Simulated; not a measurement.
# The MXene Nb2C1: bands and core levels, part 4 of 5

Aim: core-level components, unfolded bands and work function of the MXene Nb2C1.

DFT, PBE, plane-wave PAW, default files, scalar-relativistic (the session's first sound run).

So far, work function, upper face (eV): 4.53 in steps 2, 3, 4 and 5.

## 6. Density and potential on the grid

The density, the localisation function and the potential are written on the grid, to look at the bonding.

Contents of input.yaml:

```yaml
crystal:
  lattice:
    - [6.2368488777, 0.0, 0.0]
    - [-3.1184244388, 5.4012695676, 0.0]
    - [0.0, 0.0, 17.4]
  atoms:
    - { symbol: Nb, position: [0.3333333333, 0.6666666667, 0.5681783911] }
    - { symbol: Nb, position: [0.3333333333, 0.1666666667, 0.5681783911] }
    - { symbol: Nb, position: [0.8333333333, 0.6666666667, 0.5681783911] }
    - { symbol: Nb, position: [0.8333333333, 0.1666666667, 0.5681783911] }
    - { symbol: C, position: [0.1666666667, 0.3333333333, 0.5] }
    - { symbol: C, position: [0.1666666667, 0.8333333333, 0.5] }
    - { symbol: C, position: [0.6666666667, 0.3333333333, 0.5] }
    - { symbol: C, position: [0.6666666667, 0.8333333333, 0.5] }
    - { symbol: Nb, position: [0.0, 0.0, 0.4318216089] }
    - { symbol: Nb, position: [0.0, 0.5, 0.4318216089] }
    - { symbol: Nb, position: [0.5, 0.0, 0.4318216089] }
    - { symbol: Nb, position: [0.5, 0.5, 0.4318216089] }
kpoints:
  mp_grid: { grid: [6, 6, 1] }
scf:
  occupations: { method: fermi_dirac, width: 0.05 }
  n_extra_bands: 11
hamiltonian:
  xc: pbe
  pseudopotentials: { kind: paw }
output:
  forces: true
  write_density: true
  write_potential: true
  elf: true
  volumetric_format: npy
```

Run with:

```
> dft run input.yaml --threads 4 --pin off --max-ram 14336MiB --backend cpu --events-out ev --progress --plain --runs-dir out
```

Numbers of over 12 decimals in the logs are rounded to 6 here.

Log:

```text
[...]
Crystal: 12 atoms, lattice volume = 586.152 Å³
Basis set: ecut = 420 eV, 11471 PW (Γ), exchange–correlation on 90×90×240 points (8 copies of the dense FFT grid, shifted against one another)
Bands: 71, of which v1, the nominal top of the filled ones, is band 60 counted from 1 (59 counted from 0)
Symmetry: 48 space group operations
[...]
k-points: 7 of 36
[...]
SCF iter   1: F=—  HF=-37418.256455 eV  |F-HF|=—  |Δ(HF+E_count)|=         —  Δρ=4.60e-3  dr2=1.23e-1  ethr=1.77e-3  ⟨swp⟩=8.4  Hψ=2239  notcnv=0  defer=1
[...]
SCF iter   8: F=-37418.241318 eV  HF=-37418.241318 eV  |F-HF|=3.04e-9  |Δ(HF+E_count)|=   5.79e-7  Δρ=2.08e-6  dr2=6.02e-8  ethr=8.33e-11  ⟨swp⟩=16.4  Hψ=4626  notcnv=0
SCF 1 converged in 8 iterations: F = -37418.241318 eV  dr2 = 6.02e-8
[...]
SCF converged after 8 iterations
Free energy (F): -37418.241318 eV
[...]
Internal energy: -37418.149205 eV  (E = F + TS)
E sigma→0 (E₀):  -37418.195262 eV
Entropy (-TS):   -0.092113 eV (-7.676 meV/atom)
Fermi energy:    1.915962 eV
[...]
--- Forces (eV/Å), atoms counted from 1 ---
  atom   1  Nb    -0.00000000     0.00000000    -0.00479506
  atom   2  Nb    -0.00000000     0.00000000    -0.00479506
  atom   3  Nb    -0.00000000     0.00000000    -0.00479506
  atom   4  Nb    -0.00000000     0.00000000    -0.00479506
  atom   5  C     -0.00000000    -0.00000000     0.00000000
  atom   6  C     -0.00000000     0.00000000     0.00000000
  atom   7  C      0.00000000     0.00000000     0.00000000
  atom   8  C      0.00000000     0.00000000    -0.00000000
  atom   9  Nb     0.00000000    -0.00000000     0.00479506
  atom  10  Nb     0.00000000    -0.00000000     0.00479506
  atom  11  Nb     0.00000000    -0.00000000     0.00479506
  atom  12  Nb     0.00000000    -0.00000000     0.00479506
  max |Σ_I F_I| component: 7.81e-18 eV/Å
--- Band table (eV; the first three rows and the last of 7) ---
  k-point 0: bands = [... 56 lower, 2.1329, 2.1329, 2.1329, 2.1479, 2.1479, 2.1479, 3.2308, 3.2308, ... 7 higher]
  k-point 1: bands = [... 56 lower, 1.8164, 1.9144, 1.9285, 1.9285, 1.9851, 1.9851, 3.0263, 3.1674, ... 7 higher]
  k-point 2: bands = [... 56 lower, 1.3531, 1.5083, 1.6211, 1.6211, 2.0098, 2.1285, 2.7017, 2.7017, ... 7 higher]
  k-point 6: bands = [... 56 lower, 1.0645, 1.6585, 1.6585, 1.6585, 1.7741, 1.7741, 1.7741, 2.4000, ... 7 higher]
```

Elapsed: 6 s, on 4 threads of Arm Neoverse V1, shared host; peak memory 1.3 GiB; 23 s of CPU time.

Valence density in the ca plane at fractional y = 0.000, with atoms of Nb within 0.2 Å of it. It is the smooth field of the valence electrons, not physical close to the nuclei.

Ten steps, logarithmic in the rise over the least value, from '0' (0.0 e/Å³) to '9' (4.9 e/Å³), each cell a mean:
```
00000000000000014899964333322100000000000000
00000000000000013578754444322100000000000000
00000000000000012344455555431100000000000000
00000000000000012334455566532100000000000000
00000000000000012344455555431100000000000000
00000000000000013578754444322100000000000000
00000000000000014899964333322100000000000000
00000000000000014899964333322100000000000000
00000000000000013799854333322100000000000000
00000000000000012466554444431100000000000000
00000000000000012334455566531100000000000000
00000000000000012334455566532100000000000000
00000000000000012466554444431100000000000000
00000000000000013799854333322100000000000000
00000000000000014899964333322100000000000000
```
Columns run along c (17.4 Å), rows up along a (6.2 Å). Atoms in or near the plane, at fractional coordinates: Nb at (0.43, 0.00), Nb at (0.43, 0.50).

ELF in the ca plane at fractional y = 0.000, with atoms of Nb within 0.2 Å of it. It is the smooth field of the valence electrons, not physical close to the nuclei.

Values, 8 rows by 16 columns, each cell a mean:
```
0.00 0.00 0.00 0.01 0.04 0.06 0.53 0.49 0.27 0.38 0.53 0.25 0.03 0.00 0.00 0.00
0.00 0.00 0.00 0.02 0.13 0.35 0.29 0.39 0.38 0.25 0.18 0.11 0.02 0.00 0.00 0.00
0.00 0.00 0.00 0.01 0.11 0.26 0.29 0.36 0.35 0.23 0.24 0.14 0.02 0.00 0.00 0.00
0.00 0.00 0.00 0.01 0.03 0.05 0.56 0.51 0.27 0.47 0.61 0.28 0.03 0.00 0.00 0.00
0.00 0.00 0.00 0.01 0.04 0.06 0.53 0.49 0.27 0.38 0.53 0.25 0.03 0.00 0.00 0.00
0.00 0.00 0.00 0.02 0.13 0.35 0.29 0.39 0.38 0.25 0.18 0.11 0.02 0.00 0.00 0.00
0.00 0.00 0.00 0.01 0.11 0.26 0.29 0.36 0.35 0.23 0.24 0.14 0.02 0.00 0.00 0.00
0.00 0.00 0.00 0.01 0.03 0.05 0.56 0.51 0.27 0.47 0.61 0.28 0.03 0.00 0.00 0.00
```
Columns run along c (17.4 Å), rows up along a (6.2 Å). Atoms in or near the plane, at fractional coordinates: Nb at (0.43, 0.00), Nb at (0.43, 0.50).

Electrostatic potential energy in the ca plane at fractional y = 0.000, with atoms of Nb within 0.2 Å of it. With pseudopotentials it is smooth inside the atoms' cores, unlike the true potential.

Ten even steps from '0' (-41 eV) to '9' (6 eV), each cell a mean:
```
99999999999999986100048999999999999999999999
99999999999999998521378888899999999999999999
99999999999999999877788766789999999999999999
99999999999999999988888754689999999999999999
99999999999999999877888766789999999999999999
99999999999999998521378888899999999999999999
99999999999999986100048999999999999999999999
99999999999999986000038999999999999999999999
99999999999999997300158988999999999999999999
99999999999999998754688877789999999999999999
99999999999999999988888755689999999999999999
99999999999999999988888755689999999999999999
99999999999999998754688877789999999999999999
99999999999999997300168988999999999999999999
99999999999999986100038999999999999999999999
```
Columns run along c (17.4 Å; values clipped at the 3rd and 97th percentile), rows up along a (6.2 Å). Atoms in or near the plane, at fractional coordinates: Nb at (0.43, 0.00), Nb at (0.43, 0.50).

## 7. Constant-energy maps

Analysers record intensity over the zone at fixed energy, so the same weights are taken on a square grid of wave vectors.

input.yaml: that of step 6 with these lines changed.

```diff
@@ -22,3 +22,3 @@
   occupations: { method: fermi_dirac, width: 0.05 }
-  n_extra_bands: 11
+  n_extra_bands: 12
 hamiltonian:
@@ -28,5 +28,20 @@
   forces: true
-  write_density: true
   write_potential: true
-  elf: true
-  volumetric_format: npy
+  volumetric_format: []
+  eigenstates:
+    kpoints:
+      - [-0.422432, 0.4793538, 0.0]
+      - [-0.2801888, 0.4082322, 0.0]
+      - [-0.1379456, 0.3371106, 0.0]
+      - [0.0042976, 0.265989, 0.0]
+      - [0.1465408, 0.1948672, 0.0]
+      - [0.288784, 0.1237456, 0.0]
+      # [... 113 more points ...]
+      - [-0.1422432, 0.0711216, 0.0]
+      - [0.0, 0.0, 0.0]
+    e_range: [-3.0, 1.5]
+    unfold:
+      supercell_matrix: [[2, 0, 0], [0, 2, 0], [0, 0, 1]]
+      layers:
+        axis: 3
+        edges: [0.201936, 0.403086, 0.465517, 0.534483, 0.596913, 0.798063]
```

Log:

```text
[...]
Crystal: 12 atoms, lattice volume = 586.152 Å³
Basis set: ecut = 420 eV, 11471 PW (Γ), exchange–correlation on 90×90×240 points (8 copies of the dense FFT grid, shifted against one another)
Bands: 72, of which v1, the nominal top of the filled ones, is band 60 counted from 1 (59 counted from 0)
Symmetry: 48 space group operations
[...]
k-points: 7 of 36
[...]
SCF iter   1: F=—  HF=-37418.256283 eV  |F-HF|=—  |Δ(HF+E_count)|=         —  Δρ=4.59e-3  dr2=1.22e-1  ethr=1.77e-3  ⟨swp⟩=8.4  Hψ=2263  notcnv=0  defer=2
[...]
SCF iter   8: F=-37418.241318 eV  HF=-37418.241318 eV  |F-HF|=2.49e-9  |Δ(HF+E_count)|=   5.93e-7  Δρ=2.08e-6  dr2=6.13e-8  ethr=8.33e-11  ⟨swp⟩=17.3  Hψ=4627  notcnv=0
SCF 1 converged in 8 iterations: F = -37418.241318 eV  dr2 = 6.13e-8
[...]
SCF converged after 8 iterations
Free energy (F): -37418.241318 eV
[...]
Internal energy: -37418.149205 eV  (E = F + TS)
E sigma→0 (E₀):  -37418.195262 eV
Entropy (-TS):   -0.092113 eV (-7.676 meV/atom)
Fermi energy:    1.915961 eV
[...]
--- Forces (eV/Å), atoms counted from 1 ---
  atom   1  Nb    -0.00000000     0.00000000    -0.00479630
  atom   2  Nb    -0.00000000     0.00000000    -0.00479630
  atom   3  Nb    -0.00000000     0.00000000    -0.00479630
  atom   4  Nb    -0.00000000     0.00000000    -0.00479630
  atom   5  C      0.00000000    -0.00000000    -0.00000000
  atom   6  C      0.00000000    -0.00000000    -0.00000000
  atom   7  C      0.00000000    -0.00000000    -0.00000000
  atom   8  C      0.00000000    -0.00000000    -0.00000000
  atom   9  Nb     0.00000000    -0.00000000     0.00479630
  atom  10  Nb     0.00000000    -0.00000000     0.00479630
  atom  11  Nb     0.00000000    -0.00000000     0.00479630
  atom  12  Nb     0.00000000    -0.00000000     0.00479630
  max |Σ_I F_I| component: 8.67e-18 eV/Å
--- Band table (eV; the first three rows and the last of 7) ---
  k-point 0: bands = [... 56 lower, 2.1329, 2.1329, 2.1329, 2.1479, 2.1479, 2.1479, 3.2308, 3.2308, ... 8 higher]
  k-point 1: bands = [... 56 lower, 1.8164, 1.9143, 1.9285, 1.9285, 1.9851, 1.9851, 3.0263, 3.1674, ... 8 higher]
  k-point 2: bands = [... 56 lower, 1.3531, 1.5083, 1.6211, 1.6211, 2.0098, 2.1285, 2.7017, 2.7017, ... 8 higher]
  k-point 6: bands = [... 56 lower, 1.0645, 1.6585, 1.6585, 1.6585, 1.7741, 1.7741, 1.7741, 2.4000, ... 8 higher]
```

The job ended after 73 s (4 threads; peak memory 2.8 GiB).

A(k, E = +0.00 eV), top over kx and ky. Zero: Fermi level; centre [0, 0, 0]; axes [1, 0, 0], [0, 1, 0].

Ten even steps from '_' (0.04 eV⁻¹) to '@' (1.44 eV⁻¹):
```
______....__________..__________....______
________________::@@++@@::________________
--==____________++--..--++____________==--
________________..%%@@%%..________________
______--::______________________::--______
____%%--%%..__________________..%%--%%____
__..++..##..__..--______--..__..##..++..__
__..%%++**______::......::______**++%%..__
____::::________----------________::::____
______________..++......++..______________
__________----==--..__..--==----__________
______________..++......++..______________
____::::________----------________::::____
__..%%++**______::......::______**++%%..__
__..++..##..__..--______--..__..##..++..__
____%%--%%..__________________..%%--%%____
______--::______________________::--______
________________..%%@@%%..________________
--==____________++--..--++____________==--
________________::@@++@@::________________
______....__________..__________....______
```
Columns: kx (Å⁻¹) from -1.43 to 1.43; rows upwards: ky (Å⁻¹) from -1.43 to 1.43.

A(k, E = -0.50 eV), top over kx and ky. Zero: Fermi level; centre [0, 0, 0]; axes [1, 0, 0], [0, 1, 0].

Values in eV⁻¹, 12 rows by 16 columns, each cell a mean:
```
0.36 0.64 0.33 0.36 0.50 0.50 0.31 0.20 0.20 0.31 0.50 0.50 0.36 0.33 0.64 0.36
0.53 0.35 0.46 0.48 0.28 0.51 0.17 0.05 0.05 0.17 0.51 0.28 0.48 0.46 0.35 0.53
0.45 0.56 0.20 0.30 0.56 0.48 0.39 0.51 0.51 0.39 0.47 0.56 0.30 0.20 0.56 0.45
0.69 0.29 0.04 0.09 0.42 0.49 0.47 0.30 0.30 0.47 0.49 0.42 0.09 0.04 0.29 0.69
0.45 0.26 0.08 0.37 0.69 0.25 0.33 0.45 0.45 0.33 0.25 0.69 0.37 0.08 0.26 0.45
0.38 0.42 0.40 0.41 0.46 0.28 0.65 0.86 0.86 0.65 0.28 0.46 0.41 0.40 0.42 0.38
0.38 0.42 0.40 0.41 0.46 0.28 0.65 0.86 0.86 0.65 0.28 0.46 0.41 0.40 0.42 0.38
0.45 0.26 0.08 0.37 0.69 0.25 0.33 0.45 0.45 0.33 0.25 0.69 0.37 0.08 0.26 0.45
0.69 0.29 0.04 0.09 0.42 0.49 0.47 0.30 0.30 0.47 0.49 0.42 0.09 0.04 0.29 0.69
0.45 0.56 0.20 0.30 0.56 0.48 0.39 0.51 0.51 0.39 0.47 0.56 0.30 0.20 0.56 0.45
0.53 0.35 0.46 0.48 0.28 0.51 0.17 0.05 0.05 0.17 0.51 0.28 0.48 0.46 0.35 0.53
0.36 0.64 0.33 0.36 0.50 0.50 0.31 0.20 0.20 0.31 0.50 0.50 0.36 0.33 0.64 0.36
```
Columns: kx (Å⁻¹) from -1.43 to 1.43; rows upwards: ky (Å⁻¹) from -1.43 to 1.43.

Levels are drawn here with a half width of 0.1 eV, so heights of A(k,E) don't compare between steps with other widths.

In the map at +0.00 eV the intensity peaks 1.30 Å⁻¹ from the map's centre (the map runs past the first zone), and 21 % of the points pass 30 % of that peak; the grid step of 0.14 Å⁻¹ is coarse against sharp contours.

## 8. Spin texture

This step: DFT, PBE, plane-wave PAW, default files, with spin-orbit coupling.

Spinor states on a small grid round the zone centre. With an inversion centre and no moments every level is a pair of opposite spins, so no net spin is expected.

Contents of input.yaml:

```yaml
crystal:
  lattice:
    - [6.2368488777, 0.0, 0.0]
    - [-3.1184244388, 5.4012695676, 0.0]
    - [0.0, 0.0, 17.4]
  atoms:
    - { symbol: Nb, position: [0.3333333333, 0.6666666667, 0.5681783911] }
    - { symbol: Nb, position: [0.3333333333, 0.1666666667, 0.5681783911] }
    - { symbol: Nb, position: [0.8333333333, 0.6666666667, 0.5681783911] }
    - { symbol: Nb, position: [0.8333333333, 0.1666666667, 0.5681783911] }
    - { symbol: C, position: [0.1666666667, 0.3333333333, 0.5] }
    - { symbol: C, position: [0.1666666667, 0.8333333333, 0.5] }
    - { symbol: C, position: [0.6666666667, 0.3333333333, 0.5] }
    - { symbol: C, position: [0.6666666667, 0.8333333333, 0.5] }
    - { symbol: Nb, position: [0.0, 0.0, 0.4318216089] }
    - { symbol: Nb, position: [0.0, 0.5, 0.4318216089] }
    - { symbol: Nb, position: [0.5, 0.0, 0.4318216089] }
    - { symbol: Nb, position: [0.5, 0.5, 0.4318216089] }
kpoints:
  mp_grid: { grid: [6, 6, 1] }
  band_path:
    path:
      - [-0.3970501, -0.1453304, 0.0]
      - [-0.2977876, -0.1949617, 0.0]
      - [-0.1985251, -0.244593, 0.0]
      - [-0.0992625, -0.2942242, 0.0]
      - [0.0, -0.3438555, 0.0]
      - [0.0992625, -0.3934868, 0.0]
      # [... 73 more points ...]
      - [0.2977876, 0.1949617, 0.0]
      - [0.3970501, 0.1453304, 0.0]
    npoints: 1
scf:
  occupations: { method: fermi_dirac, width: 0.05 }
  n_extra_bands: 24
hamiltonian:
  xc: pbe
  pseudopotentials: { kind: paw_fr }
output:
  forces: true
  write_potential: true
  volumetric_format: []
  fatbands: true
magnetization:
  noncollinear: true
  spin_orbit: true
```

Log:

```text
[...]
Crystal: 12 atoms, lattice volume = 586.152 Å³
Basis set: ecut = 420 eV, 11471 PW (Γ), exchange–correlation on 90×90×240 points (8 copies of the dense FFT grid, shifted against one another)
Bands: 144, of which v1, the nominal top of the filled ones, is band 120 counted from 1 (119 counted from 0)
Symmetry: 48 space group operations + 48 with time reversal
[...]
k-points: 7 of 36
Projection manifold: j_resolved (fully-relativistic pseudo-atomic orbitals)
[...]
SCF iter   1: F=—  HF=-37450.106357 eV  |F-HF|=—  |Δ(HF+E_count)|=         —  Δρ=8.81e-2  dr2=1.09e2  dr2_m=0.00e0 (ungated)  ethr=3.10e-3  |M|=0.00e0 ∫|m|=0.00e0 μB  |m|>n=0.0e0 m-floor=0.0e0 τ_xc=0.0e0  β_m=1.00  ⟨swp⟩=8.6  Hψ=3025  notcnv=0  defer=2
[...]
SCF iter  10: F=-37426.263932 eV  HF=-37426.263932 eV  |F-HF|=7.08e-9  |Δ(HF+E_count)|=   2.68e-8  Δρ=1.09e-6  dr2=4.51e-9  dr2_m=0.00e0 (ungated)  ethr=8.33e-11  |M|=0.00e0 ∫|m|=0.00e0 μB  |m|>n=0.0e0 m-floor=0.0e0 τ_xc=0.0e0  ⟨swp⟩=20.7  Hψ=4533  notcnv=0
SCF 1 converged in 10 iterations: F = -37426.263932 eV  dr2 = 4.51e-9
[...]
SCF converged after 10 iterations
Magnetization: |M| = 0.0000 μB,  M = (+0.0000, +0.0000, +0.0000) μB
Absolute magnetization: 0.0000 μB (∫|m|)
  site 0: m = (+0.0000, +0.0000, +0.0000) μB, |m| = 0.0000 μB  (R = 0.89 Å)
  site 1: m = (+0.0000, +0.0000, +0.0000) μB, |m| = 0.0000 μB  (R = 0.89 Å)
  site 2: m = (+0.0000, +0.0000, +0.0000) μB, |m| = 0.0000 μB  (R = 0.89 Å)
  site 3: m = (+0.0000, +0.0000, +0.0000) μB, |m| = 0.0000 μB  (R = 0.89 Å)
  site 4: m = (+0.0000, +0.0000, +0.0000) μB, |m| = 0.0000 μB  (R = 0.89 Å)
  site 5: m = (+0.0000, +0.0000, +0.0000) μB, |m| = 0.0000 μB  (R = 0.89 Å)
  site 6: m = (+0.0000, +0.0000, +0.0000) μB, |m| = 0.0000 μB  (R = 0.89 Å)
  site 7: m = (+0.0000, +0.0000, +0.0000) μB, |m| = 0.0000 μB  (R = 0.89 Å)
  site 8: m = (+0.0000, +0.0000, +0.0000) μB, |m| = 0.0000 μB  (R = 0.89 Å)
  site 9: m = (+0.0000, +0.0000, +0.0000) μB, |m| = 0.0000 μB  (R = 0.89 Å)
  site 10: m = (+0.0000, +0.0000, +0.0000) μB, |m| = 0.0000 μB  (R = 0.89 Å)
  site 11: m = (+0.0000, +0.0000, +0.0000) μB, |m| = 0.0000 μB  (R = 0.89 Å)
Free energy (F): -37426.263932 eV
[...]
Internal energy: -37426.170937 eV  (E = F + TS)
E sigma→0 (E₀):  -37426.217435 eV
Entropy (-TS):   -0.092995 eV (-7.750 meV/atom)
Fermi energy:    1.914143 eV
[...]
--- Forces (eV/Å), atoms counted from 1 ---
  atom   1  Nb    -0.00000000     0.00000000    -0.00344571
  atom   2  Nb    -0.00000000     0.00000000    -0.00344571
  atom   3  Nb    -0.00000000     0.00000000    -0.00344571
  atom   4  Nb    -0.00000000     0.00000000    -0.00344571
  atom   5  C      0.00000000     0.00000000     0.00000000
  atom   6  C      0.00000000     0.00000000     0.00000000
  atom   7  C     -0.00000000     0.00000000     0.00000000
  atom   8  C     -0.00000000     0.00000000    -0.00000000
  atom   9  Nb     0.00000000    -0.00000000     0.00344571
  atom  10  Nb     0.00000000    -0.00000000     0.00344571
  atom  11  Nb     0.00000000    -0.00000000     0.00344571
  atom  12  Nb     0.00000000    -0.00000000     0.00344571
  max |Σ_I F_I| component: 6.65e-18 eV/Å
--- Band table (eV; the first three rows and the last of 7) ---
  k-point 0: bands = [... 116 lower, 2.1288, 2.1288, 2.1438, 2.1438, 2.1438, 2.1438, 2.1438, 2.1438, ... 20 higher]
  k-point 1: bands = [... 116 lower, 1.9238, 1.9238, 1.9238, 1.9238, 1.9828, 1.9828, 1.9828, 1.9828, ... 20 higher]
  k-point 2: bands = [... 116 lower, 1.6200, 1.6200, 1.6200, 1.6200, 2.0073, 2.0073, 2.1355, 2.1355, ... 20 higher]
  k-point 6: bands = [... 116 lower, 1.6503, 1.6503, 1.6503, 1.6503, 1.7827, 1.7827, 1.7827, 1.7827, ... 20 higher]
```

The job ended after 26 min (4 threads; peak memory 8.5 GiB).

Numbers from this step:

| Property | Result |
| --- | --- |
| free energy | -37426.2639 eV |
| energy at zero smearing | -37426.2174 eV |
| smearing term TS | 0.09299 eV |
| Fermi energy | 1.914 eV |
| work function, upper face | 4.534 eV |
| work function, lower face | 4.534 eV |

The spin that the program lists for each member of a degenerate pair is arbitrary, and the pair's sum vanishes, so no texture is drawn.

(Continued in part 5 of 5.)

[Logs are printed without paths, hosts, clocks, repeated set-up lines and the standing remarks that a program may print on its own settings, such as how far it seeks lower states.]

[Hosts, paths, dates, database ids (printed as entryN), source tags and the programs' standing remarks are cut or masked in the printed files.]

[Maps of the electrostatic potential energy from the program leave out the sawtooth potential of an applied field or a dipole correction, so their vacuum need not be flat; work functions include it.]
